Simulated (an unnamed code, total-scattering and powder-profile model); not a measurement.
# KAl3: G(r) from the structure

Space group Fm-3m (no. 225), a = 7.0476 Å.

```
site  atom    x    y    z
  4a     K    0    0    0
  4b    Al  1/2    0    0
  8c    Al  1/4  1/4  3/4
```

A made-up structure: cell and coordinates come from a r2SCAN relaxation of a made-up starting structure.

Simulated PDF in the usual small-box form: Gaussian pair peaks weighted by bi bj/⟨b⟩² (atomic numbers for X-rays), the baseline −4πρ₀r, resolution damping and a Fourier cut at Qmax. Settings: neutron weights, Uiso K 0.0074, Al 0.0084 Å², Qmax 35 Å⁻¹, Qdamp 0.01 Å⁻¹, Qbroad 0.017 Å⁻¹, δ₂ 1 Å², r up to 12.0 Å.

Predict G(r) up to 12 Å.

| maximum (Å) | G (Å⁻²) | heaviest pairs near it |
| --- | --- | --- |
| 3.05 | 6.9 | K–Al 3.052 Å, 8 per K on average; Al–Al 3.052 Å, 5.3 per Al on average |
| 3.52 | 3.5 | K–Al 3.524 Å, 6 per K on average; Al–Al 3.524 Å, 4 per Al on average |

Weights bi bj/⟨b⟩² an atom pair: K–K 1.10, K–Al 1.03, Al–Al 0.97.

Maxima of clear prominence from the shortest distance on, r in Å (G in Å⁻²): 3.05 (6.9), 3.52 (3.5), 4.98 (4.8), 5.85 (10.1), 7.04 (-1.4), 7.77 (9.7), 8.63 (3.7), 9.15 (5.6), 9.97 (-1.9), 10.47 (13.7), 11.14 (0.3), 11.62 (4.4).

Partial contributions at the maxima (each with its share of the baseline):

| r (Å) | K-K | K-Al | Al-Al |
| --- | --- | --- | --- |
| 3.05 | -0.1 | 3.9 | 3.2 |
| 3.50 | -0.1 | 2.1 | 1.5 |
| 5.00 | 2.0 | -1.1 | 3.9 |
| 5.85 | -0.2 | 5.7 | 4.6 |
| 7.05 | 0.5 | -1.6 | -0.3 |
| 7.75 | -0.3 | 5.6 | 4.3 |
| 8.65 | 2.1 | -1.9 | 3.4 |
| 9.15 | -0.4 | 3.6 | 2.3 |
| 9.95 | 0.7 | -2.2 | -0.5 |
| 10.45 | -0.4 | 7.8 | 6.1 |
| 11.15 | 1.5 | -2.4 | 1.3 |
| 11.60 | -0.5 | 3.2 | 1.7 |

The run (unnamed code, cell relaxation, r2SCAN, KAl3, 4 atoms, k-mesh 6×6×6, cutoff 500 eV) took 9.4 s on 4 threads of Arm Neoverse N1, shared host.

[Logs are printed without paths, hosts, clocks, repeated set-up lines and the standing remarks that a program may print on its own settings, such as how far it seeks lower states.]

[A formula made up here can match a known compound.]
